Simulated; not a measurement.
## 1 ML Fe on W(001), 1 substrate layers, relaxed: exchange against strain, a fit and a prediction

One exchange coupling of 1 ML Fe on W(001), 1 substrate layers, relaxed was computed for several values of in-plane strain. Fit a simple law to all rows but one, and predict the row left out.

Method: LDA; plane-wave spin-polarised DFT, collinear, PAW, exchange couplings from one run's states; PAW set soft_1.

In doubt: couplings from runs with rigid moments are approximate, which bears on exchange couplings and what follows from them.

### 1. Set-up

The cell holds 4 atoms: 2 W and 2 Fe. Its edges and angles: a = 3.165 Å, b = 6.329 Å, c = 15.382 Å, α = 90.0°, β = 90.0°, γ = 90.0°. Relaxed from a cell built as: pseudomorphic film on a typed substrate lattice, hard-sphere layer spacings, unrelaxed, 14 A of vacuum. Vacuum lies along c.

### 2. The reference run

input.yaml reads:

```yaml
crystal:
  lattice:
    - [3.16469, 0.0, 0.0]
    - [0.0, 6.32938, 0.0]
    - [0.0, 0.0, 15.382431]
  atoms:
    - { symbol: W, position: [0.0, 0.0, 0.47280972] }
    - { symbol: W, position: [0.0, 0.5, 0.47280972] }
    - { symbol: Fe, position: [0.5, 0.25, 0.52719028], spin: 1.1 }
    - { symbol: Fe, position: [0.5, 0.75, 0.52719028], spin: -1.1 }
magnetization:
  spin_polarized: true
kpoints:
  mp_grid: { grid: [12, 6, 1] }
  band_path:
    path:
      - [0.0, 0.0, 0.0]
      - [0.5, 0.0, 0.0]
      - [0.5, 0.5, 0.0]
      - [0.0, 0.5, 0.0]
      - [0.0, 0.0, 0.0]
    npoints: 11
hamiltonian:
  xc: lda
  pseudopotentials: { kind: paw, paw: { folder: soft_1 }, xc_functional: pbe }
scf:
  occupations: { method: fermi_dirac, width: 0.1 }
  lower_state_search: "off"
output:
  write_bands: true
  eigenstates:
    nscf_kmesh: { grid: [20, 10, 1] }
    top_band: c60
    exchange_couplings: { magnetic: [{ species: Fe }], moments: rigid }
checkpoint:
  read: ground.run
```

Run with:

```sh
dft run input.yaml --threads 4 --pin off --max-ram 8192MiB --backend cpu --events-out ev --progress --plain --runs-dir out
```

Numbers of over 12 decimals in the logs are rounded to 6 here.

The log of the run:

```text
[...]
k-point 0 ↑: bands = [... 26 lower, -1.2515, -1.0916, -1.0743, -0.2535, 0.0288, 0.5434, 0.5675, 0.5783, ... 4 higher]
  k-point 1 ↑: bands = [... 26 lower, -1.4921, -1.0765, -0.8306, -0.3139, 0.1553, 0.4442, 0.5919, 0.6692, ... 4 higher]
  k-point 2 ↑: bands = [... 26 lower, -1.8219, -1.1083, -0.5170, -0.3817, 0.2120, 0.3699, 0.6771, 0.8076, ... 4 higher]
  k-point 27 ↓: bands = [... 26 lower, -1.6186, -1.4971, -0.7276, -0.4744, -0.3873, 0.3834, 0.4618, 0.5256, ... 4 higher]
[key lines of the parts left out:]
SCF converged after 3 iterations
Magnetization: 0.0000 μB (30.0000 up, 30.0000 down)
Free energy (F): -29092.375048 eV
Fermi energy:    -0.264678 eV
```

It took 2.9 min on 4 threads of Arm Neoverse V1, shared host; peak memory 2 GiB; 11 min of CPU time.

The state is antiferromagnetic, the couplings are taken by the formula for rigid moments, and E = −Σ J_ij e_i·e_j over ordered pairs of unit vectors. The series follows the Fe–Fe pairs at 4.48 Å that are the strongest in this run. The other runs scale the plane of the sheet and the atoms with it by 1 + ε, without relaxing, and converge the same order anew.

### 3. The series

| strain ε (%) | J (meV) | mean-field temperature (K) | largest moment (μB) | cheapest rotation on the mesh | gap |
| --- | --- | --- | --- | --- | --- |
| -4 | -3.21 | 117 | 0.70 | not negative | none |
| -2 | -4.116 | 151 | 0.89 | not negative | none |
| -1 | -4.519 | 166 | 0.99 | not negative | none |
| 0 | -4.88 | 179 | 1.09 | not negative | none |
| +1 | -5.19 | 191 | 1.19 | not negative | none |
| +2 | ? | ? | ? | ? | ? |
| +4 | -5.816 | 213 | 1.50 | not negative | none |

The cheapest rotation is the lowest energy of a small turn of the moments; a negative one marks a state that is not the lowest by its couplings. Wanted: J at strain ε = +2 %.

### 4. The fit

J is a net of several terms, and no law is assured; as a first guess try a power of the distance, |J| ∝ d^(−n), a straight line of ln|J| against ln(1 + ε): ln|J| = a + b ln(1 + ε), with n = −b.

| x = ln(1 + ε) | y = ln\|J\| | x − x̄ | y − ȳ | fit |
| --- | --- | --- | --- | --- |
| -0.04082 | 1.166 | -0.0372 | -0.347 | 1.242 |
| -0.02020 | 1.415 | -0.0166 | -0.0988 | 1.393 |
| -0.01005 | 1.508 | -0.00640 | -0.00537 | 1.467 |
| 0 | 1.585 | 0.00365 | 0.0715 | 1.540 |
| 0.009950 | 1.647 | 0.0136 | 0.133 | 1.613 |
| 0.03922 | 1.761 | 0.0429 | 0.247 | 1.827 |

With x̄ = -0.003651 and ȳ = 1.514, least squares gives b = Σ(x − x̄)(y − ȳ)/Σ(x − x̄)² = 7.297 and a = ȳ − b x̄ = 1.540. At x = 0.01980 the line gives y = 1.685, so J = -5.39 meV.

### 5. What came out

```json
{
 "J predicted by the fit": "-5.39 meV",
 "J of the withheld run": "-5.45 meV",
 "mean-field temperature of the withheld run": "200 K",
 "largest moment of the withheld run": "1.29 μB",
 "its cheapest rotation and gap": "not negative, none"
}
```

**Reading.** The fit predicts -5.39 meV, and the withheld run gave -5.45 meV: a miss of 1.0 %. The line holds the rows used within 8 % of J. No exponent is read from so poor a fit. In 7 of the 7 runs the program gave no Tyablikov temperature (low dimensional). At constrained moments the reference run gives -5.54 meV for these pairs.

Caveats: Computed site moments are counted inside spheres whose size follows the cell. Couplings at rigid moments can miss size and sign. Atoms were strained with the cell and not relaxed. Temperatures are mean-field values for classical spins, which lie above the model's own transition. Against total energies, these couplings put the other orders at 37 meV («antiferro q=(1/2,1/2,0) +−», self-consistent 29) a magnetic atom above «antiferro q=(0,1/2,0) +−» (free energies at a smearing of 0.1 eV; pairs out to 6.3 Å, the last 1 Å of which moves the sums by up to 1.0e-4 meV; q in fractions of the reciprocal vectors of the smallest cell). Left out of this account: 3 Monte Carlo runs that failed a check (kept pairs that miss the full mean field or do not join the spins in all directions, a cold end out of equilibrium, or a doubtful anisotropy). The program's own search for lower states was off in the run that this rests on.

[Logs and program files are shortened in this print: banners, set-up blocks, solver, clock and traceback lines can be left out without a mark of their own.]

[Logs are printed without paths, hosts, clocks, repeated set-up lines and the standing remarks that a program may print on its own settings, such as how far it seeks lower states.]

[Hosts, paths, dates, database ids (printed as entryN), source tags and the programs' standing remarks are cut or masked in the printed files.]

[Where a cell is said to come from a database of computed structures, the database is the Materials Project.]
